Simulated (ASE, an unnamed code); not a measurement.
# Li-Al alloy (310) slab with Au (62 atoms): cheaper and dearer calculations compared, part 3 of 3

One fixed geometry of Li-Al alloy (310) slab with Au (62 atoms) is solved on a ladder of settings. A setting counts as converged where the r.m.s. difference of forces stays under 1 % of the r.m.s. force.

unnamed code; Kohn-Sham DFT, PBE+D3(BJ), PAW (set soft_2, large core), plane waves.

The cell: 45 Li, 9 Al and 8 Au. The host structure and its lattice constant were typed by rule, without a check against the phase diagram. Beside vacuum, support functions can miss their usual error bounds without a warning. The levels lack spin–orbit coupling.

So far. Step 8 (Accuracy high): Forces differ from the reference by 0.002 meV/Å r.m.s., 7.0e-4 % of their size. Step 9 (Dispersion D4): Forces differ from the reference by 14 meV/Å r.m.s., 5.4 % of their size. The program warns that the dispersion model switches parameters near this geometry, so part of the change in forces and pressure may be an artefact.

### 10. Isolated slab (cell lengthened by the program)

Periodic images along the normal couple through the vacuum; this run cuts them off.

This step: Kohn-Sham DFT, PBE+D3(BJ), PAW (set soft_2, large core), plane waves (unnamed code).

input.yaml reads:

```yaml
crystal:
  lattice:
    - [10.53, 0.0, 0.0]
    - [-3.51, 11.09959, 0.0]
    - [0.0, 0.0, 23.217]
  atoms:
    [... the 62 atom lines of step 2 ...]
  periodic: [true, true, false]
kpoints:
  mp_grid: { grid: [2, 2, 1] }
hamiltonian:
  xc: pbe
  dispersion: d3bj
  pseudopotentials: { kind: paw, core: large }
scf:
  occupations: { method: cold, width: 0.15 }
output:
  forces: true
  populations: true
  dos:
    method: { smearing: { sigma: 0.15 } }
    de: 0.1
    projected:
      site_lists:
        Al: [Al]
        Au: [Au]
        Li: [Li]
        slab: [0, 1, 2, 3, 4, 5, 6, 7, 8, 9, 10, 11, 12, 13, 14, 15, 16, 17, 18, 19, 20, 21, 22, 23, 24, 25, 26, 27, 28, 29, 30, 31, 32, 33, 34, 35, 36, 37, 38, 39, 40, 41, 42, 43, 44, 45, 46, 47, 48, 49, 50, 51, 52, 53]
        Au_adsorbates: [54, 55, 56, 57, 58, 59, 60, 61]
  eigenvalues: true
  write_density: true
  write_potential: true
  volumetric_format: npy
```

Started as:

```bash
$ dft run input.yaml --threads 4 --pin off --max-ram 8192MiB --backend cpu --events-out ev --progress --plain --runs-dir out
```

Numbers of over 12 decimals in the logs are rounded to 6 here.

Output:

```text
Warning: crystal.periodic: the lattice vector that does not repeat stood 0.000° off the slab's normal, 23.217 Å along it as the deck builds it. The run solves the slab on a vector along the normal, 46.236 Å long, with every atom where it was (on the deck's vector they left 12.00 Å outside them, and the widest stretch free of ions among them is 1.38 Å). [...]
crystal.periodic: the lattice vector that does not repeat stood 0.000° off the slab's normal, 23.217 Å along it as the deck builds it. The run solves the slab on a vector along the normal, 46.236 Å long, with every atom where it was (on the deck's vector they left 12.00 Å outside them, [...]
[...]
Crystal: 62 atoms, lattice volume = 5404.055 Å³
Basis set: ecut = 420 eV, 105699 PW (Γ), exchange–correlation on 144×160×640 points (8 copies of the dense FFT grid, shifted against one another)
Bands: 187, of which v1, the nominal top of the filled ones, is band 125 counted from 1 (124 counted from 0)
Symmetry: 1 space group operations
[...]
k-points: 4
[...]
SCF iter   1: F=—  HF=-98860.732585 eV  |F-HF|=—  |Δ(HF+E_count)|=         —  Δρ=1.42e-2  dr2=8.55e1  ethr=3.10e-3  ⟨swp⟩=17.5  Hψ=6256  notcnv=0  defer=16
[...]
SCF iter  13: F=—  HF=-98851.263793 eV  |F-HF|=—  |Δ(HF+E_count)|=   8.90e-7  S|Δr|=    0.00e0  Δρ=1.06e-6  dr2=1.15e-7  ethr=4.00e-11  ⟨swp⟩=40.2  Hψ=8752  notcnv=0
SCF iter  14: F=-98851.263793 eV  HF=-98851.263793 eV  |F-HF|=4.09e-8  |Δ(HF+E_count)|=   7.14e-8  S|Δr|=    0.00e0  Δρ=4.62e-7  dr2=2.46e-8  ethr=4.00e-11  ⟨swp⟩=13.0  Hψ=4602  notcnv=0
SCF 1 converged in 14 iterations: F = -98851.263793 eV  dr2 = 2.46e-8
[...]
SCF converged after 14 iterations
[...]
the last check of whether an eigenvalue changes by more than its tolerance under the output density was not made (no_room)
Free energy (F): -98851.263793 eV
[...]
Internal energy: -98851.269264 eV  (E = F + TS)
E sigma→0 (E₀):  -98851.265617 eV
Entropy (-TS):   0.005470 eV (0.088 meV/atom)
Fermi energy:    -4.037971 eV
[...]
Σ components = -98851.263793   (vs F -98851.263793, Δ=0.00e0)
--- Forces (eV/Å), atoms counted from 1 ---
  atom   1  Li    -0.04566510     0.29156940     0.27630984
  atom   2  Li     0.07269325    -0.07493513     0.30534308
  atom   3  Li    -0.08398959     0.12168637    -0.05101439
  atom   4  Al    -0.05743984     0.10629411    -0.09615783
[...]
atom  62  Au    -0.12474576     0.03301521    -0.87237139
  max |Σ_I F_I| component: 3.78e-5 eV/Å
--- Band table (eV) ---
[...]
° read free of the cell's end (the report's vacuum.weakly_bound_levels)
  °? not known for the slab's own: over its row's bound_up_to_ev there, or no deeper under its free states than its continued_xc_part_ev in size
--- Löwdin populations: 62 sites ---
  site symbol       q [e]
     0     Li      2.6015
     1     Li      2.5436
     2     Li      2.6692
[...]
61     Au     11.2089
  spilling = 0.017552 (of n_electrons = 250.000000)
```

It took 4.3 min on 4 threads of Arm Neoverse V2, shared host; peak memory 7.3 GiB; 16 min of CPU time.

The program notes that it set the height of the cell itself.

Forces differ from the reference by 6.3 meV/Å r.m.s., 2.4 % of their size; the energy by +3.0 meV/atom. It took 4.3 min and 14 cycles; the reference's time can't be set against it, since the two runs asked for unlike analyses.

The run gave:

```yaml
free_energy: -98851.2638 eV
free_energy_per_atom: -1594.3752 eV/atom
scf_cycles: 14
r_m_s_force_component: 0.2656 eV/Å
longest_force: 1.117 eV/Å
fermi_energy: -4.038 eV
levels_partly_filled_by_over_2_per_cent: 15
potential_4p5_a_over_the_upper_face: 5.147 eV
potential_4p5_a_under_the_lower_face: 2.928 eV
spilling_of_the_projection: 0.01755
```

Length of the force by element and coordination:

```tsv
element	coordination	atoms	mean length of the force (eV/Å)	spread	least	most
Al	all	9	0.298	0.102	0.154	0.479
Al	11	1	0.474	0	0.474	0.474
Al	13	6	0.299	0.0827	0.231	0.479
Al	14	2	0.206	0.0517	0.154	0.258
Au	all	8	0.890	0.168	0.618	1.12
Au	5	2	1.07	6.0e-4	1.07	1.07
Au	6	3	0.828	0.0407	0.784	0.882
Au	8	2	0.867	0.249	0.618	1.12
Au	9	1	0.758	0	0.758	0.758
Li	all	45	0.322	0.148	0.0681	0.757
Li	8	6	0.421	0.0408	0.374	0.484
Li	11	11	0.473	0.169	0.198	0.757
Li	13	9	0.293	0.0822	0.156	0.417
Li	14	19	0.216	0.0642	0.0681	0.313
```

By region:

```tsv
region	atoms	mean length of the force (eV/Å)
slab	54	0.318
Au adsorbates	8	0.89
```

Density of states as counts of states in windows of 0.5 eV (from the Fermi level), total and the larger projections:

```tsv
from (eV)	to (eV)	total	slab	Au adsorbates	Au d	Li s	Al p	Al s
-10	-6.5	0.0	0.0	0.0	0.0	0.0	0.0	0.0
-6.5	-6	0.9	0.6	0.3	0.2	0.2	0.0	0.4
-6	-5.5	3.4	3.0	0.4	0.2	1.1	0.1	1.8
-5.5	-5	3.8	3.7	0.0	0.0	1.1	0.3	2.4
-5	-4.5	2.9	2.8	0.0	0.0	0.7	0.4	1.7
-4.5	-4	3.9	1.7	2.1	1.9	0.5	0.4	0.9
-4	-3.5	15.5	5.0	10.4	9.5	1.7	1.0	2.3
-3.5	-3	17.2	2.5	14.6	13.5	1.0	0.4	1.0
-3	-2.5	13.4	2.5	10.9	9.9	1.7	0.6	0.2
-2.5	-2	30.6	6.1	24.3	22.8	3.6	2.1	0.4
-2	-1.5	28.7	8.7	19.7	18.5	4.4	3.8	0.5
-1.5	-1	12.8	9.4	2.9	1.6	4.5	4.4	0.5
-1	-0.5	12.6	9.5	2.1	0.6	4.5	4.5	0.5
-0.5	0	14.1	10.5	1.8	0.3	4.9	5.0	0.6
0	0.5	14.8	10.3	1.3	0.2	5.0	4.6	0.6
0.5	1	12.1	7.3	1.2	0.2	3.9	3.0	0.4
1	1.5	12.4	6.9	0.7	0.1	3.9	2.5	0.5
1.5	2	12.9	6.9	0.6	0.1	3.8	2.4	0.7
2	2.5	13.6	6.7	0.5	0.1	4.0	2.1	0.5
2.5	3	17.6	7.3	0.4	0.0	4.8	2.0	0.4
```

The stored curve holds about 160 of the 250 electrons; the rest, give or take the few that broadening carries across the Fermi level, lie in deeper levels below its range.

The levels nearest the highest filled one (over half full), pooled over k-points and spins:

```tsv
level less the highest filled one (eV)	occupation
-0.0637	1.79
-0.0552	1.72
-0.0401	1.59
-0.0027	1.23
-0.0021	1.22
0	1.20
0.0284	0.921
0.0403	0.81
0.0623	0.619
0.0942	0.393
0.107	0.319
0.120	0.257
```

Planar average of the electrostatic potential energy along the normal, with the Fermi level as zero, after a running mean with a triangular window 4 Å wide at its base:

```tsv
height (Å)	potential energy (eV)
0.0	2.93
1.3	2.93
2.6	2.89
3.9	2.54
5.2	1.19
6.6	-0.60
7.9	-1.17
9.2	-0.98
10.5	-0.71
11.8	-0.70
13.1	-0.90
14.4	-1.33
15.7	-1.38
17.0	-0.04
18.5	3.42
19.8	5.04
21.1	5.14
22.4	5.15
23.7	5.15
25.0	5.15
26.3	5.15
27.6	5.15
29.0	5.15
30.3	5.15
31.6	5.15
32.9	5.08
34.2	4.42
35.5	3.36
36.8	2.94
38.1	2.93
39.4	2.93
40.9	2.93
42.2	2.93
43.5	2.93
44.8	2.93
46.1	2.93
```

### 11. All settings compared

Each row is set against the plane-wave reference (Kohn-Sham DFT, PBE+D3(BJ), PAW (set soft_2, large core), plane waves; r.m.s. force component 0.263 eV/Å). Energies are set beside the reference only for runs with its functional, potentials and electron count. Times are for 4 threads of Arm Neoverse V2, shared host. The reference's time includes the DOS, ELF and grids, which some other runs skip.

```tsv
run	Δ force, r.m.s. (meV/Å)	share of r.m.s. force (%)	Δ energy (meV/atom)	cycles	time	host memory (GiB)
reference	-	-	-	13	94 s	6.1
functional RPBE+D3(BJ)	145	55.3	-	14	95 s	6.1
functional r2SCAN+D3(BJ) (small core, 500 eV)	39.0	14.8	-	12	3.8 min	7.2
cutoff 500 eV	0.057	0.0217	-0.278	13	2 min	5.3
small-core PAW	0.467	0.178	-	11	96 s	6.5
support functions low	0.206	0.0783	-0.544	15	2.6 min	4.1
accuracy high	0.002	7.0e-4	0	13	92 s	6.4
dispersion D4 ‡	14.1	5.38	-	13	92 s	6.1
isolated slab (cell lengthened by the program)	6.29	2.39	3.04	14	4.3 min	7.3
```

‡ The program warns that the dispersion model switches parameters near this geometry, so part of these differences may be an artefact.

### 12. The reference in detail

The comparisons rest on this run, so its electronic structure is set out here.

Neighbours are counted within 3.95 Å (Li-Li), 3.95 Å (Li-Al), 3.95 Å (Li-Au), 3.95 Å (Al-Al), 3.95 Å (Al-Au), 3.95 Å (Au-Au), cutoffs set anew for this text.

Length of the force by element and coordination:

```tsv
element	coordination	atoms	mean length of the force (eV/Å)	spread	least	most
Al	all	9	0.299	0.107	0.157	0.490
Al	11	1	0.490	0	0.490	0.490
Al	13	6	0.297	0.0869	0.227	0.487
Al	14	2	0.210	0.0527	0.157	0.263
Au	all	8	0.875	0.164	0.619	1.12
Au	5	2	1.04	0.0028	1.04	1.05
Au	6	3	0.807	0.0424	0.762	0.864
Au	8	2	0.867	0.248	0.619	1.12
Au	9	1	0.753	0	0.753	0.753
Li	all	45	0.321	0.146	0.0717	0.750
Li	8	6	0.415	0.0412	0.364	0.480
Li	11	11	0.475	0.162	0.207	0.750
Li	13	9	0.292	0.0799	0.154	0.411
Li	14	19	0.217	0.0636	0.0717	0.313
```

By region:

```tsv
region	atoms	mean length of the force (eV/Å)
slab	54	0.318
Au adsorbates	8	0.875
```

States in the cell by windows of 0.5 eV, zero at the Fermi level; the larger projections on atomic orbitals stand beside the total:

```tsv
from (eV)	to (eV)	total	slab	Au adsorbates	Au d	Li s	Al p	Al s
-10	-6.5	0.0	0.0	0.0	0.0	0.0	0.0	0.0
-6.5	-6	1.2	0.8	0.4	0.2	0.2	0.0	0.5
-6	-5.5	3.3	3.0	0.3	0.1	1.1	0.1	1.8
-5.5	-5	3.7	3.6	0.0	0.0	1.0	0.3	2.3
-5	-4.5	2.9	2.8	0.0	0.0	0.7	0.4	1.7
-4.5	-4	4.0	1.7	2.3	2.0	0.5	0.4	0.8
-4	-3.5	16.5	5.3	11.1	10.2	1.8	1.1	2.4
-3.5	-3	17.3	2.2	15.0	13.9	1.0	0.4	0.9
-3	-2.5	13.1	2.7	10.3	9.2	1.8	0.7	0.2
-2.5	-2	33.4	6.2	27.0	25.5	3.6	2.1	0.4
-2	-1.5	26.3	8.9	17.1	15.9	4.5	3.9	0.5
-1.5	-1	12.4	9.5	2.3	1.1	4.5	4.5	0.5
-1	-0.5	12.5	9.4	2.1	0.5	4.4	4.4	0.5
-0.5	0	14.0	10.4	1.7	0.3	4.8	5.0	0.6
0	0.5	14.7	10.2	1.3	0.2	5.0	4.6	0.6
0.5	1	11.8	7.1	1.1	0.2	3.8	2.8	0.4
1	1.5	12.6	7.0	0.7	0.1	4.0	2.5	0.5
1.5	2	12.7	6.8	0.6	0.1	3.8	2.4	0.7
2	2.5	13.6	6.6	0.4	0.0	4.0	2.1	0.6
2.5	3	17.3	7.5	0.4	0.0	5.0	2.1	0.4
```

The stored curve holds about 161 of the 250 electrons; the rest, give or take the few that broadening carries across the Fermi level, lie in deeper levels below its range.

The levels nearest the highest filled one (over half full), pooled over k-points and spins:

```tsv
level less the highest filled one (eV)	occupation
-0.0666	1.81
-0.0555	1.72
-0.0417	1.60
-0.004	1.24
-0.0022	1.22
0	1.20
0.0362	0.843
0.0405	0.804
0.0612	0.625
0.0844	0.453
0.114	0.283
0.121	0.25
```

Planar average of the electrostatic potential energy along the normal, with the Fermi level as zero, after a running mean with a triangular window 4 Å wide at its base:

```tsv
height (Å)	potential energy (eV)
0.0	3.92
0.7	3.75
1.3	3.62
2.0	3.44
2.6	3.29
3.3	3.04
3.9	2.68
4.6	1.95
5.2	1.17
5.9	0.13
6.5	-0.51
7.3	-1.02
8.0	-1.17
8.6	-1.14
9.3	-0.97
9.9	-0.82
10.6	-0.71
11.2	-0.67
11.9	-0.70
12.5	-0.76
13.2	-0.92
13.8	-1.14
14.5	-1.35
15.1	-1.47
15.8	-1.37
16.5	-0.82
17.1	0.05
17.8	1.76
18.4	3.08
19.2	4.23
19.7	4.58
20.5	4.54
21.0	4.42
21.8	4.25
22.3	4.12
23.1	3.95
```

Electrostatic potential energy in the cb plane at fractional x = 0.362, with atoms of Li and Al and Au within 0.2 Å of it. With pseudopotentials it is smooth inside the atoms' cores, unlike the true potential.

Values in eV, 13 rows by 16 columns, each cell a mean:
```
-11  -2   2  -4  -2   1   1   2   1   1   3   4   4   4   4   4
  0   0   1  -3  -1   2   0   0   1   0   1  -1   3   4   4   4
  0  -7  -1   1   0   1   0  -1   1   2  -8 -21  -7   4   4   4
  1  -3   0   1  -9  -7   1   1   0   2  -5 -20  -6   4   4   4
  1   1   2   1  -6  -4   2  -4 -13   0   3   1   3   4   4   4
 -7   0   2   2   2   2   2  -5 -15   0   4   4   4   4   4   4
-19  -3   2   0   1   1   1   1   0   1   3   3   4   4   4   4
 -3   0   1  -6  -3   1   0   1   1   0   3   4   4   4   4   4
  0  -4   0  -1   0   2   0  -1   0   0   2   4   4   4   4   4
  0  -7   0   2  -3  -2   1   0   1   1   2   4   4   4   4   4
  2   1   2   1 -13 -10   2  -3  -8   0   2   4   4   4   4   4
 -1   1   2   2  -1  -1   2 -11 -12  -4   3   4   4   4   4   4
-17  -4   2   1   2   1   2  -6 -11   0   4   4   4   4   4   4
```
Columns run along c (16.0 Å, from fractional 0.25 to 0.94 of the cell; values clipped at the 3rd and 97th percentile), rows up along b (11.6 Å). Atoms in or near the plane, at fractional coordinates: Li at (0.59, 0.60), Al at (0.59, 0.10), Au at (0.73, 0.77).

Valence density in the cb plane at fractional x = 0.362, with atoms of Li and Al and Au within 0.2 Å of it. It is the smooth field of the valence electrons, not physical close to the nuclei.

Ten steps, logarithmic in the rise over the least value, from '0' (0.0 e/Å³) to '9' (5.9 e/Å³), each cell a mean:
```
47521111111111111111122211100000000000000000
11111111112211111111111111100011000000000000
01111111111111111111111111111223221000000000
00111111111111111111111111123456542100000000
00122111111111111111111111124688874200000000
00012111111111111111111101124788875200000000
00011111111146411111111000123678764200000000
00011111111147511111111100012345532100000000
00011111111112111111147720001122211000000000
00111111111111111111169940000111100000000000
23211111111111111111136510000111110000000000
68621111111111122221111100001112210000000000
56511111111111222221111110011112110000000000
11111111112211222221111110011111110000000000
01111111112111122211111111000000000000000000
01111111111111111111111111110000000000000000
00123111111111111111111111111000000000000000
00122111111111111111111112222100000000000000
00011111111146411111222222332110000000000000
00011111111158511112222233332210000000000000
00111122211123211122322233322110000000000000
00111122221111111122321123221100000000000000
24311122211111111112322222211000000000000000
69731111111111111112223222110000000000000000
```
Columns run along c (16.0 Å, from fractional 0.25 to 0.94 of the cell), rows up along b (11.6 Å). Atoms in or near the plane, at fractional coordinates: Li at (0.59, 0.60), Al at (0.59, 0.10), Au at (0.73, 0.77).

Forces differ by site in this geometry: Li atoms with 11 neighbours bear 0.48 eV/Å on average, against 0.22 eV/Å for those with 14. The potential slopes across the vacuum by 0.23 eV/Å: the slab bears a dipole, and with periodic images along the normal there is no flat vacuum level to read.

### 13. Distances and neighbours

These statistics describe the geometry on which the runs were made.

Normalised to the volume that the atoms fill. Pair distribution functions g(r), in bins of 0.2 Å:

```tsv
r (Å)	total	Li-Li	Li-Al	Li-Au	Al-Al	Al-Au	Au-Au
2.50	0.15	0.00	0.00	0.54	0.00	1.34	0.00
2.70	0.36	0.00	0.00	1.68	0.00	1.20	0.00
2.90	0.98	1.51	0.69	0.00	0.00	0.00	2.33
3.10	5.57	6.19	9.16	1.40	4.82	0.00	0.00
3.30	0.18	0.00	0.00	0.80	0.00	0.00	1.74
3.50	3.74	4.69	4.54	0.00	6.10	0.00	10.87
3.70	0.14	0.05	0.00	0.37	0.00	1.20	0.00
3.90	0.10	0.00	0.00	0.44	0.00	0.00	1.28
4.10	0.00	0.00	0.00	0.00	0.00	0.00	0.00
4.30	0.03	0.00	0.00	0.18	0.00	0.00	0.00
4.50	0.13	0.00	0.00	0.51	0.00	0.00	1.92
4.70	0.28	0.00	0.00	1.01	0.00	0.39	4.34
4.90	2.65	3.24	3.47	0.94	1.23	0.00	0.82
5.10	0.79	0.77	0.96	0.65	1.80	0.66	0.00
5.30	0.15	0.00	0.00	0.66	0.00	0.00	1.36
5.50	0.20	0.00	0.00	0.79	0.00	0.84	1.27
5.70	1.40	1.71	1.23	0.63	2.73	1.33	0.60
5.90	3.30	4.15	4.30	0.30	5.78	0.25	1.07
6.10	1.29	1.58	1.80	0.23	0.41	0.45	0.51
6.30	0.15	0.00	0.00	0.61	0.00	0.21	1.46
6.50	0.09	0.00	0.00	0.44	0.00	0.20	0.00
6.70	0.13	0.00	0.00	0.57	0.00	0.19	0.85
6.90	0.32	0.24	0.41	0.29	0.31	0.36	2.02
7.10	0.63	0.70	0.70	0.34	0.31	0.33	1.94
7.30	0.24	0.00	0.00	1.02	0.00	0.63	1.43
7.50	0.43	0.35	0.16	0.82	0.53	0.76	1.04
7.70	2.31	2.82	2.83	0.83	2.83	0.43	0.32
7.90	2.00	2.32	2.78	0.63	1.97	0.27	1.82
```

Neighbours by pair of elements; one cutoff, the widest of the pairs' first minima of g(r), serves all pairs of this metal (cutoffs were set anew for this text, so counts can differ from the run's own analysis):

```tsv
pair A-B	cutoff (Å)	bonds	mean length (Å)	spread (Å)	shortest (Å)	B about A	A about B
Li-Li	3.95	213	3.25	0.238	2.92	9.47	9.47
Li-Al	3.95	97	3.22	0.23	2.98	2.16	10.8
Li-Au	3.95	29	3.17	0.453	2.51	0.644	3.62
Al-Al	3.95	8	3.35	0.218	3.03	1.78	1.78
Al-Au	3.95	4	3.19	0.597	2.53	0.444	0.5
Au-Au	3.95	10	3.46	0.239	2.88	2.5	2.5
```

How many atoms have how many bonded neighbours:

```tsv
element	mean	5	6	8	9	11	13	14
Al	13	0	0	0	0	1	6	2
Au	6.62	2	3	2	1	0	0	0
Li	12.3	0	0	6	0	11	9	19
```

Bond length by coordination (bonds to H left out):

```tsv
element	coordination	atoms	mean bond length (Å)
Al	11	1	3.25
Al	13	6	3.23
Al	14	2	3.25
Au	5	2	3.35
Au	6	3	3.46
Au	8	2	3.11
Au	9	1	3.16
Li	8	6	3.27
Li	11	11	3.25
Li	13	9	3.24
Li	14	19	3.24
```

By these cutoffs 67 % of Al atoms have 13, 38 % of Au atoms have 6 and 42 % of Li atoms have 14 bonded neighbours.

Local excerpt of 16 atoms (numbers count through the whole input) about Au60, which has 9 bonded neighbours where the commonest count for Au is 6; x, y, z are measured from there.

```tsv
atom	x	y	z	distance (Å)	bonds	Fx	Fy	Fz (eV/Å)
Au60	0.00	0.00	0.00	0.00	9	0.03	0.39	-0.64
Li44	-1.68	-0.77	-1.88	2.64	13	-0.10	0.10	0.32
Li53	1.84	-0.80	-1.78	2.68	13	-0.17	0.18	0.02
Li27	-1.65	2.54	-0.74	3.12	11	0.06	-0.22	0.66
Li9	0.06	-3.03	-0.73	3.12	11	-0.01	-0.05	0.54
Li45	1.81	2.56	-0.63	3.20	11	-0.06	-0.42	0.42
Li43	0.02	1.41	-2.97	3.29	14	0.14	-0.10	0.16
Au57	0.61	2.86	1.56	3.31	5	-0.33	-0.16	-0.97
Au61	-3.48	-0.05	0.01	3.48	8	-0.13	-0.02	-1.11
Au59	3.59	-0.06	-0.13	3.60	8	0.15	0.19	-0.57
Li51	0.05	-1.86	-4.03	4.44	14	-0.11	-0.13	-0.13
Li36	-3.48	-3.00	-0.70	4.64	11	-0.05	0.06	0.55
Li18	3.54	-3.01	-0.76	4.71	11	0.22	-0.03	0.72
Au56	-0.50	-4.48	1.43	4.73	6	0.06	-0.44	-0.62
Li25	-3.44	1.44	-2.95	4.76	14	-0.28	0.06	0.07
Li52	3.57	1.45	-2.94	4.84	14	0.16	-0.07	0.03
```

The column of bonds counts only the pairs Li-Li within 3.95 Å, Li-Al within 3.95 Å, Li-Au within 3.95 Å, Al-Al within 3.95 Å, Al-Au within 3.95 Å, Au-Au within 3.95 Å; other neighbours, such as metal atoms beside each other in a compound, aren't counted, and periodic images can show an atom twice.

### 14. What came out

```json
{"free energy per atom": "-1594.3783 eV/atom", "r.m.s. force component": "0.2629 eV/Å", "wall time of the 9 DFT runs": "20 min"}
```

Tightening the reference moves its forces by 0.022 % with a cutoff of 500 eV, 2.4 % with cutting off the images along the normal and 7.0e-4 % with the preset high at the same cutoff, so it isn't converged in the treatment of images. No finished run tests a denser k-mesh on its own, so convergence there is open, and in a cell without a clear gap sampling can be the largest error. Of the other numerical variants, support functions low (0.078 %) stays within 1 % of the reference. Dispersion D4 (5.4 %) is in doubt, since the dispersion model switches parameters near this geometry. Among the changes of functional, dispersion, potentials or spin set against this reference that can be judged, functional RPBE+D3(BJ) moves the forces most, by 145 meV/Å r.m.s. (55 %). Left aside here: functional r2SCAN+D3(BJ) (small core, 500 eV) (39 meV/Å) and dispersion D4 (14 meV/Å). At 62 atoms the run with support functions low takes roughly 1.6 times the time of plane waves (whose run also made extra analyses, so the like-for-like ratio is larger), in 15 SCF cycles against 13. Differences between support functions and plane waves include what basis error the plane-wave run still has.

In the run with isolated slab (cell lengthened by the program): the potential stands 5.15 eV above the Fermi level over the upper face and 2.93 eV under the lower one: the slab bears a dipole, and each value reads the work function of its face. In the reference run: 15 levels are partly filled, by over 2 % (on the run's k-points), as in a metal. Forces differ by site in this geometry: Li atoms with 11 neighbours bear 0.48 eV/Å on average, against 0.22 eV/Å for those with 14. By these cutoffs 67 % of Al atoms have 13, 38 % of Au atoms have 6 and 42 % of Li atoms have 14 bonded neighbours.

What to keep in mind: The geometry was built by rule, was displaced at random and isn't relaxed at this level: its force components are 0.26 eV/Å r.m.s. The slab bears a dipole and has periodic images along its normal, so a spurious field crosses the vacuum.

[Logs are printed without paths, hosts, clocks, repeated set-up lines and the standing remarks that a program may print on its own settings, such as how far it seeks lower states.]

[Hosts, paths, dates, database ids (printed as entryN), source tags and the programs' standing remarks are cut or masked in the printed files.]
